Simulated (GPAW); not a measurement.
# 1T-GeS2 monolayer: dipole along the normal against field, fitted and tested on a withheld row

System: 1T-GeS2 monolayer, 2 S and 1 Ge in the cell. Cell as run: a = 3.442, b = 3.442, c = 20.794 Å, angles 90.0, 90.0, 120.0°, 3 atoms. From the study “Screening of a field by 1T-GeS2 monolayer”.

Method: GPAW, PAW setups; layer in a repeated cell with vacuum, relaxation of atoms and in-plane cell; induced dipole against applied field (GPAW 26.7.0). Settings shared by all rows: cutoff 400 eV. The levels nearest the Fermi level on the mesh lie 0.816 eV apart, so the slab is gapped there: the smearing puts the Fermi level inside the gap, and from either face the ionisation energy is the work function plus 0.41 eV. Both are Kohn-Sham levels on the mesh, and semilocal gaps are too small, so the affinity tends to come out too large and the ionisation energy too small. The layer's cell and atoms come from the relaxation; spin-orbit coupling and temperature are left out.

Computed values, one withheld:

| field (V/Å) | dipole along the normal (e·Å) |
| --- | --- |
| -0.2 | -0.0536 |
| -0.1 | -0.0268 |
| -0.05 | -0.0134 |
| 0 | 0.0005 |
| 0.05 | 0.0134 |
| 0.1 | 0.0268 |
| 0.2 | 0.0536 |
| 0.3 | ? |

**Question.** Fit the rows given and predict the dipole along the normal at field = 0.3 V/Å.

**Law.** In a weak field the induced dipole is proportional to the field, so the points should lie on a straight line whose intercept is the permanent dipole. In symbols, p = c0 + c1 F, with dipole along the normal in e·Å.

**Fit.** Least squares on 7 rows: the means are -3.9651e-18 for F and 7.1429e-5 for the value; the sums about the means are Sxx = 0.105 and Sxy = 0.02814. So c1 = Sxy/Sxx = 0.268 and c0 = 7.1429e-5 − c1 × (-3.9651e-18) = 7.1429e-5.

| field (V/Å) | computed | fit | computed − fit |
| --- | --- | --- | --- |
| -0.2 | -0.0536 | -0.05353 | -0.00007 |
| -0.1 | -0.0268 | -0.02673 | -0.00007 |
| -0.05 | -0.0134 | -0.01333 | -0.00007 |
| 0 | 0.0005 | 0.00007 | 0.00043 |
| 0.05 | 0.0134 | 0.01347 | -0.00007 |
| 0.1 | 0.0268 | 0.02687 | -0.00007 |
| 0.2 | 0.0536 | 0.05367 | -0.00007 |

The slope, 0.268 e Å²/V, is the response of the cell; times 14.40 eV Å it is a polarisability volume α of 3.86 Å³. Over the cell's area of 10.26 Å², 4πα/A = 4.73 Å, which in a slab model is d (1 − 1/ε).

**Prediction.** At field = 0.3 V/Å the law predicts 0.08047 e·Å. The computed value is 0.0804 e·Å, within one unit of its last digit of the prediction. The row lies beyond the fitted rows, so this is an extrapolation. The miss is of the size of the rounding of the printed values.

Wall times in the study that this comes from, which may hold more runs than are used here (GPAW, whole script, PBE, GeS2, 3 atoms, k-mesh 9×9, cutoff 400 eV): 8 runs, 11 to 33 s each, on 1 thread of Arm Neoverse V1, shared host.

[Hosts, paths, dates, database ids (printed as entryN), source tags and the programs' standing remarks are cut or masked in the printed files.]
